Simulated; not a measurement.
## Band gap of InS/InS (GaSe type multilayer) from density functionals to GW

What gap does each level of theory give for InS/InS (GaSe type multilayer), and in what time?

Calculated with an electronic-structure code; density functionals, hybrids and G0W0, plane waves, PAW.

## Step 1: The structure

The cell holds 8 atoms: 4 In and 4 S. Its edges and angles: a = 3.879 Å, b = 3.879 Å, c = 49.800 Å, α = 90.0°, β = 90.0°, γ = 120.0°. Regions: layer 1 (InS), 4 atoms (2 In and 2 S); layer 2 (InS), 4 atoms (2 In and 2 S). Vacuum lies along c.

Coordinates:

```cif
data_structure
_symmetry_space_group_name_H-M 'P 1'
_symmetry_Int_Tables_number 1
_cell_length_a 3.8786
_cell_length_b 3.8786
_cell_length_c 49.8000
_cell_angle_alpha 90.000
_cell_angle_beta 90.000
_cell_angle_gamma 120.000
_cell_volume 648.79
loop_
_atom_site_label
_atom_site_type_symbol
_atom_site_fract_x
_atom_site_fract_y
_atom_site_fract_z
_atom_site_occupancy
In1 In 0.33333 0.66667 0.44674 1
In2 In 0.33333 0.66667 0.39055 1
S3 S 0.66667 0.33333 0.47050 1
S4 S 0.66667 0.33333 0.36663 1
In5 In 0.66667 0.33333 0.60945 1
In6 In 0.66667 0.33333 0.55326 1
S7 S 0.33333 0.66667 0.63337 1
S8 S 0.33333 0.66667 0.52950 1
```

The structure was relaxed with PBE-D3(BJ). At the settings of the band run the largest force is still 0.07 eV/Å. The runs that relaxed it are not among those shown. The Coulomb interaction is cut off across the vacuum.

The logs state that the PAW files were generated under PBE.

## Step 2: PBE on the 6×6×1 mesh

Levels along a band path and on the mesh show where this functional puts the band edges.

This step: DFT, PBE, plane waves, PAW; PAW set soft_1.

input.yaml reads:

```yaml
crystal:
  lattice:
    - [3.8785690487, 0.0, 0.0]
    - [-1.9392845244, 3.3589393265, 0.0]
    - [0.0, 0.0, 49.8]
  atoms:
    - { symbol: In, position: [0.3333333333, 0.6666666667, 0.4467354628] }
    - { symbol: In, position: [0.3333333333, 0.6666666667, 0.390549983] }
    - { symbol: S, position: [0.6666666667, 0.3333333333, 0.470502757] }
    - { symbol: S, position: [0.6666666667, 0.3333333333, 0.3666339548] }
    - { symbol: In, position: [0.6666666667, 0.3333333333, 0.609450017] }
    - { symbol: In, position: [0.6666666667, 0.3333333333, 0.5532645372] }
    - { symbol: S, position: [0.3333333333, 0.6666666667, 0.6333660452] }
    - { symbol: S, position: [0.3333333333, 0.6666666667, 0.529497243] }
  periodic: [true, true, false]
kpoints:
  mp_grid: { grid: [6, 6, 1] }
  band_path:
    path:
      - [0, 0, 0]
      - [0.5, 0, 0]
      - [0.3333333333333, 0.3333333333333, 0]
      - [0, 0, 0]
    npoints: 10
hamiltonian:
  xc: pbe
  pseudopotentials: { kind: paw, paw: { folder: soft_1 } }
scf:
  occupations: { method: fermi_dirac, width: 0.02 }
  n_extra_bands: 6
output:
  eigenvalues: true
  forces: true
  stress: true
  write_density: true
  write_potential: true
  elf: true
  volumetric_format: npy
```

Command:

```bash
$ dft run input.yaml --threads 8 --pin off --max-ram 17510MiB --backend cpu --events-out ev --progress --plain --runs-dir out
```

Numbers of over 12 decimals in the logs are rounded to 6 here.

The program printed:

```text
scf.n_extra_bands = 6 over 38 filled bands (N_el = 76.0): the run solves 44 bands
Engine: dft, aarch64-unknown-linux-gnu
Pseudopotentials: kind: paw
Pseudopotential: In, paw, valence charge 13, recommended cutoff 420 eV (normal), soft_1/In.paw
Pseudopotential: S, paw, valence charge 6, recommended cutoff 420 eV (normal), soft_1/S.paw
Functional definition: PBE
  parameter kappa = 0.804
  parameter beta = 0.066725
  exchange = pbe_x(kappa = kappa, mu = beta*pi^2/3)
  correlation = pbe_c(beta = beta)
Crystal: 8 atoms, lattice volume = 648.788 Å³
Basis set: ecut = 420 eV, 12815 PW (Γ), exchange–correlation on 54×54×720 points (8 copies of the dense FFT grid, shifted against one another)
Bands: 44, of which v1, the nominal top of the filled ones, is band 38 counted from 1 (37 counted from 0)
Symmetry: 12 space group operations
Space group: P-3m1 (ITA 164), of the structure as read, at distance tolerance 8.7e-5 Å
k-points: 7 of 36
Non-local potential: In, projectors of the file, l = 0: 2, l = 1: 2, l = 2: 2, l = 3: 1
Non-local potential: S, projectors of the file, l = 0: 2, l = 1: 2, l = 2: 1
PAW form: soft (Blöchl's): semilocal exchange-correlation on the pseudo side does not see the compensation charge
PAW one-centre angular grid: In, 590 points (default); XC on 64 Gauss nodes
PAW one-centre angular grid: S, 110 points (default); XC on 64 Gauss nodes
Initial density: superposition of atomic densities (neutral atoms: chi_scale 0, normalization atom)
Initial wavefunctions: pseudopotential atomic-orbital guess
Functional: x = pbe(κ = 0.804, μ = 0.219515), c = pbe(β = 0.066725)
SCF iter   1: F=—  HF=-26005.725623 eV  |F-HF|=—  |Δ(HF+E_count)|=         —  Δρ=2.19e-2  dr2=6.56e0  ethr=3.10e-3  ⟨swp⟩=13.3  Hψ=2009  notcnv=0
preconditioner: auto → Resta (q_TF=auto, 1.908 Å⁻¹)  ε∞=2.0  [insulator: Δε(μ)=1.673 eV  Ē_g=12.651 eV  σ=0.020 eV  W_gap=1.00  n_scr=60 (ndim 8)  ℏωp=12.7 eV  f_vac=0.659  D(μ)=0.00/eV (n_scr^D=0)  ε∞_Penn≈2.0  vacuum switching on, ρ_ref=1.2e-2 e/Å³]
SCF iter   2: F=—  HF=-26004.254574 eV  |F-HF|=—  |Δ(HF+E_count)|=    1.47e0  Δρ=1.05e-2  dr2=1.20e0  ethr=3.10e-3  ⟨swp⟩=5.0  Hψ=837  notcnv=0  defer=14
SCF iter   3: F=—  HF=-26004.099225 eV  |F-HF|=—  |Δ(HF+E_count)|=   1.55e-1  Δρ=5.46e-3  dr2=1.89e-1  ethr=1.57e-3  ⟨swp⟩=4.4  Hψ=674  notcnv=0  defer=14
SCF iter   4: F=—  HF=-26004.097760 eV  |F-HF|=—  |Δ(HF+E_count)|=   1.47e-3  Δρ=2.26e-3  dr2=5.37e-2  ethr=2.49e-4  ⟨swp⟩=3.0  Hψ=517  notcnv=0  defer=14
SCF iter   5: F=—  HF=-26004.103538 eV  |F-HF|=—  |Δ(HF+E_count)|=   5.78e-3  Δρ=1.14e-3  dr2=8.43e-2  ethr=7.06e-5  ⟨swp⟩=4.4  Hψ=632  notcnv=0  defer=14
SCF iter   6: F=—  HF=-26004.094787 eV  |F-HF|=—  |Δ(HF+E_count)|=   8.75e-3  Δρ=2.81e-4  dr2=1.59e-3  ethr=7.06e-5  ⟨swp⟩=3.4  Hψ=406  notcnv=0  defer=14
SCF iter   7: F=—  HF=-26004.095454 eV  |F-HF|=—  |Δ(HF+E_count)|=   6.68e-4  Δρ=2.18e-4  dr2=8.45e-4  ethr=2.09e-6  ⟨swp⟩=3.4  Hψ=850  notcnv=0  defer=14
SCF iter   8: F=—  HF=-26004.095349 eV  |F-HF|=—  |Δ(HF+E_count)|=   1.05e-4  Δρ=1.47e-4  dr2=4.34e-4  ethr=1.11e-6  ⟨swp⟩=1.4  Hψ=332  notcnv=0  defer=14
SCF iter   9: F=—  HF=-26004.095293 eV  |F-HF|=—  |Δ(HF+E_count)|=   5.59e-5  Δρ=2.44e-5  dr2=9.76e-6  ethr=5.71e-7  ⟨swp⟩=2.6  Hψ=585  notcnv=0  defer=14
SCF iter  10: F=—  HF=-26004.095283 eV  |F-HF|=—  |Δ(HF+E_count)|=   1.02e-5  Δρ=5.66e-6  dr2=4.94e-7  ethr=1.28e-8  ⟨swp⟩=3.3  Hψ=779  notcnv=0  defer=14
SCF iter  11: F=-26004.095283 eV  HF=-26004.095283 eV  |F-HF|=4.43e-8  |Δ(HF+E_count)|=   1.21e-7  Δρ=2.00e-6  dr2=6.17e-8  ethr=1.32e-10  ⟨swp⟩=28.6  Hψ=3836  notcnv=0
SCF 1 converged in 11 iterations: F = -26004.095283 eV  dr2 = 6.17e-8
[...]
NSCF: frozen V_eff on 31 k-points
SCF converged after 11 iterations
Free energy (F): -26004.095283 eV
Harris-Foulkes:  -26004.095283 eV  (|F-HF|=4.43e-8)
Internal energy: -26004.095283 eV  (E = F + TS)
E sigma→0 (E₀):  -26004.095283 eV
Fermi energy:    -5.424372 eV
--- Per-component energies (eV) ---
  E_band       = -1194.263379
  E_kinetic    = 1293.930475
  E_local      = -297725.712629  (includes V_loc(G=0)·N_el)
  E_nonlocal   = 1447.255030
  E_hartree    = 147812.605511
  E_xc         = -924.422770
  E_vxc        = -684.439545  (∫ρ·V_xc dr)
  E_paw        = -19273.671591  (= ΣΔE_a)
  E_vpaw       = -1150.465965  (= ΣTr[D̂ρ^β])
  E_aug_tail   = 0.000585  (compensation charges beyond the density's cutoff)
  E_ewald      = 141365.920107
  E_smearing   = -0.000000  (= −TS)
  E_closure    = -0.000000  (closes the sum)
  Σ components = -26004.095283   (vs F -26004.095283, Δ=0.00e0)
--- Forces (eV/Å), atoms counted from 1 ---
  atom   1  In    -0.00000000    -0.00000000    -0.00790460
  atom   2  In     0.00000000    -0.00000000    -0.06788378
  atom   3  S     -0.00000000     0.00000000    -0.01584709
  atom   4  S      0.00000000     0.00000000    -0.07270888
  atom   5  In     0.00000000     0.00000000     0.06788378
  atom   6  In     0.00000000     0.00000000     0.00790460
  atom   7  S     -0.00000000    -0.00000000     0.07270888
  atom   8  S      0.00000000    -0.00000000     0.01584709
  max |Σ_I F_I| component: 2.08e-17 eV/Å
--- 2D stress c σ (N/m, compression-positive) ---
        2.582307      -0.000000       0.000000
       -0.000000       2.582307       0.000000
        0.000000       0.000000       0.000000
  P = ½ c Tr σ = 2.5823 N/m
--- Band table (eV; the first three rows and the last of 7) ---
  k-point 0: bands = [... 34 lower, -7.0532, -7.0532, -6.8132, -6.1533, -4.7335, -4.1851, -3.1717, -3.0871, ... 2 higher]
  k-point 1: bands = [... 34 lower, -7.3568, -7.2942, -6.5514, -6.1543, -3.7968, -3.5717, -2.5451, -2.3974, ... 2 higher]
  k-point 2: bands = [... 34 lower, -7.8168, -7.7298, -6.7239, -6.6327, -3.7974, -3.5594, -3.4835, -3.3468, ... 2 higher]
  k-point 6: bands = [... 34 lower, -7.8590, -7.8590, -7.2214, -7.2214, -3.8141, -3.5634, -2.8782, -2.8782, ... 2 higher]
```

Wall time 6.4 s (8 threads of Arm Neoverse V2, shared host); peak memory 1.5 GiB.

This step gave:

* filled bands: 38
* gap: 1.384 eV
* valence top at: k = (0.100, 0.000, 0.000)
* conduction bottom at: Γ
* least direct gap: 1.420 eV
* cell height: 49.80 Å
* thickness between outer atoms: 13.28 Å
* ionisation potential (top face): 6.117 eV
* electron affinity (top face): 4.733 eV

Over mesh and path the gap is 1.384 eV, from k = (0.100, 0.000, 0.000) to k = Γ. The least direct gap found is 1.420 eV, at k = Γ. On the 6×6×1 mesh alone the same run gives 1.420 eV, so that mesh misses an edge of PBE: 1.420 − 1.384 = +0.036 eV.

## Step 3: PBE+SOC on the 6×6×1 mesh

This run has two-component orbitals with spin-orbit coupling.

This step: DFT, PBE with spin-orbit coupling, plane waves, PAW; PAW set soft_1.

Edit input.yaml of step 2 so:

```diff
@@ -19,13 +19,16 @@
     path:
-      - [0, 0, 0]
-      - [0.5, 0, 0]
-      - [0.3333333333333, 0.3333333333333, 0]
-      - [0, 0, 0]
-    npoints: 10
+      - [0.0, 0.0, 0.0]
+      - [0.5, 0.0, 0.0]
+      - [0.3333333333, 0.3333333333, 0.0]
+      - [0.1, 0.0, 0.0]
+    npoints: 1
 hamiltonian:
   xc: pbe
-  pseudopotentials: { kind: paw, paw: { folder: soft_1 } }
+  pseudopotentials: { kind: paw_fr, paw: { folder: soft_1 } }
 scf:
-  occupations: { method: fermi_dirac, width: 0.02 }
-  n_extra_bands: 6
+  occupations: { method: fixed }
+  n_extra_bands: 12
+magnetization:
+  noncollinear: true
+  spin_orbit: true
 output:
```

The program printed:

```text
[...]
non-collinear run that drives no moment, with spin-orbit: no starting moment large enough to seed its density (crystal.atoms[].spin), no starting occupations that ask for one, no magnetisation constraint and no magnetic field, so the semilocal B_xc is pinned to zero
Crystal: 8 atoms, lattice volume = 648.788 Å³
Basis set: ecut = 420 eV, 12815 PW (Γ), exchange–correlation on 54×54×720 points (8 copies of the dense FFT grid, shifted against one another)
Bands: 88, of which v1, the nominal top of the filled ones, is band 76 counted from 1 (75 counted from 0)
Symmetry: 12 space group operations + 12 with time reversal
[...]
k-points: 7 of 36
Projection manifold: j_resolved (fully-relativistic pseudo-atomic orbitals)
[...]
atom   4  S     -0.00000000    -0.00000000    -0.06643521
  atom   5  In     0.00000000    -0.00000000     0.06373571
  atom   6  In     0.00000000     0.00000000     0.01197688
  atom   7  S      0.00000000    -0.00000000     0.06643521
  atom   8  S     -0.00000000    -0.00000000     0.02223079
  max |Σ_I F_I| component: 9.25e-18 eV/Å
--- 2D stress c σ (N/m, compression-positive) ---
        2.491295      -0.000000       0.000000
       -0.000000       2.491295       0.000000
        0.000000       0.000000       0.000000
  P = ½ c Tr σ = 2.4913 N/m
--- Band table (eV; the first three rows and the last of 7) ---
  k-point 0: bands = [... 72 lower, -6.8035, -6.8035, -6.1487, -6.1487, -4.7292, -4.7292, -4.1818, -4.1818, ... 8 higher]
  k-point 1: bands = [... 72 lower, -6.5483, -6.5483, -6.1522, -6.1522, -3.7923, -3.7923, -3.5675, -3.5675, ... 8 higher]
  k-point 2: bands = [... 72 lower, -6.7212, -6.7212, -6.6307, -6.6307, -3.7976, -3.7976, -3.5563, -3.5563, ... 8 higher]
  k-point 6: bands = [... 72 lower, -7.2320, -7.2320, -7.2081, -7.2081, -3.8157, -3.8157, -3.5529, -3.5529, ... 8 higher]
[key lines of the parts left out:]
SCF converged after 11 iterations
Magnetization: |M| = 0.0000 μB,  M = (+0.0000, +0.0000, +0.0000) μB
Free energy (F): -26011.791066 eV
Fermi energy:    -6.148651 eV
```

The job ended after 29 s (8 threads; peak memory 4.5 GiB; 3.7 min of CPU time).

Numbers from this step:

| Property | Result |
| --- | --- |
| gap | 1.385 eV |
| valence top at | k = (0.100, 0.000, 0.000) |
| conduction bottom at | Γ |
| least direct gap | 1.419 eV |
| cell height | 49.80 Å |
| thickness between outer atoms | 13.28 Å |
| ionisation potential (top face) | 6.114 eV |
| electron affinity (top face) | 4.729 eV |

Over mesh and listed points the gap is 1.385 eV, from k = (0.100, 0.000, 0.000) to k = Γ. The least direct gap found is 1.419 eV, at k = Γ. On the 6×6×1 mesh alone the same run gives 1.419 eV, so that mesh misses an edge of PBE+SOC: 1.419 − 1.385 = +0.034 eV. PBE+SOC against PBE: 1.385 − 1.384 = +0.001 eV, with the same mesh, set of files (read in its fully relativistic form for the spin-orbit run) and cutoff, and both edges at the same k points. The spin-orbit run sees mesh and listed points alone, so its gap is an upper bound: the coupling can move an edge off these points, and the change over the zone, its sign included where it is small, is not known.

## Step 4: HSE06 on the 3×3×1 mesh

HSE06 mixes in a quarter of exact exchange at short range.

This step: DFT, HSE06, plane waves, PAW; PAW set soft_1.

Edit input.yaml of step 3 so:

```diff
@@ -16,3 +16,3 @@
 kpoints:
-  mp_grid: { grid: [6, 6, 1] }
+  mp_grid: { grid: [3, 3, 1] }
   band_path:
@@ -25,14 +25,9 @@
 hamiltonian:
-  xc: pbe
-  pseudopotentials: { kind: paw_fr, paw: { folder: soft_1 } }
+  xc: hse06
+  pseudopotentials: { kind: paw, paw: { folder: soft_1 } }
 scf:
   occupations: { method: fixed }
-  n_extra_bands: 12
-magnetization:
-  noncollinear: true
-  spin_orbit: true
+  n_extra_bands: 6
 output:
   eigenvalues: true
-  forces: true
-  stress: true
   write_density: true
```

The program printed:

```text
[...]
exact exchange: scf.exx.singularity resolves to wigner_seitz, which cuts the screened interaction at the faces of the exchange supercell's Wigner-Seitz cell, so that each pair interacts once, at the shortest of its separations (the periodic images that this leaves out come, for a point-like exchange hole, to about 0.001 eV on a filled level). The cut falls within the interaction's reach, and what an exchange supercel [...]
[...]
Internal energy: -26021.785460 eV  (E = F + TS)
E sigma→0 (E₀):  -26021.785460 eV
Fermi energy:    -6.625194 eV
[...]
--- Band table (eV) ---
  k-point 0: bands = [... 34 lower, -7.7056, -7.7056, -7.3291, -6.6252, -4.4004, -3.8508, -2.7801, -2.7078, ... 2 higher]
  k-point 1: bands = [... 34 lower, -8.5402, -8.4436, -7.2794, -7.1851, -3.6022, -3.3013, -3.1306, -2.9274, ... 2 higher]
  k-point 2: bands = [... 34 lower, -8.6101, -8.6101, -7.8045, -7.8045, -3.7024, -3.4436, -2.4383, -2.4383, ... 2 higher]
  the weakly bound empty levels are not read free of the cell's end (exact_exchange)
[key lines of the parts left out:]
Free energy (F): -26021.785460 eV
```

Wall time 60 s (8 threads); peak memory 6.1 GiB; 6.9 min of CPU time.

This step gave:

```yaml
gap: 2.210 eV
valence_top_at: k = (0.100, 0.000, 0.000)
conduction_bottom_at: Γ
least_direct_gap: 2.225 eV
ionisation_potential_top_face: 6.610 eV
electron_affinity_top_face: 4.400 eV
exact_exchange_fraction: 0.25
```

Over mesh and listed points the gap is 2.210 eV, from k = (0.100, 0.000, 0.000) to k = Γ. The least direct gap found is 2.225 eV, at k = Γ. On the 3×3×1 mesh alone the same run gives 2.225 eV, so that mesh misses an edge of HSE06: 2.225 − 2.210 = +0.015 eV. HSE06 against PBE: 2.210 − 1.384 = +0.826 eV. The runs also differ in mesh (6×6×1 and 3×3×1), so how much of this comes from the functional alone is not known. The program's warnings for this run: xc potential rough in thin density.

(Continued in part 2 of 2.)

[Paths, hosts, dates, memory and timing lines, banners, echoed tables and standing remarks are left out of the program output.]

[Logs are printed without paths, hosts, clocks, repeated set-up lines and the standing remarks that a program may print on its own settings, such as how far it seeks lower states.]

[Runs of the session that timed out or met a known fault of the program may be left out.]

[Cells called generated may have been cut or substituted from an entry of the Crystallography Open Database or the Materials Project.]

[Hosts, paths, dates, database ids (printed as entryN), source tags and the programs' standing remarks are cut or masked in the printed files.]
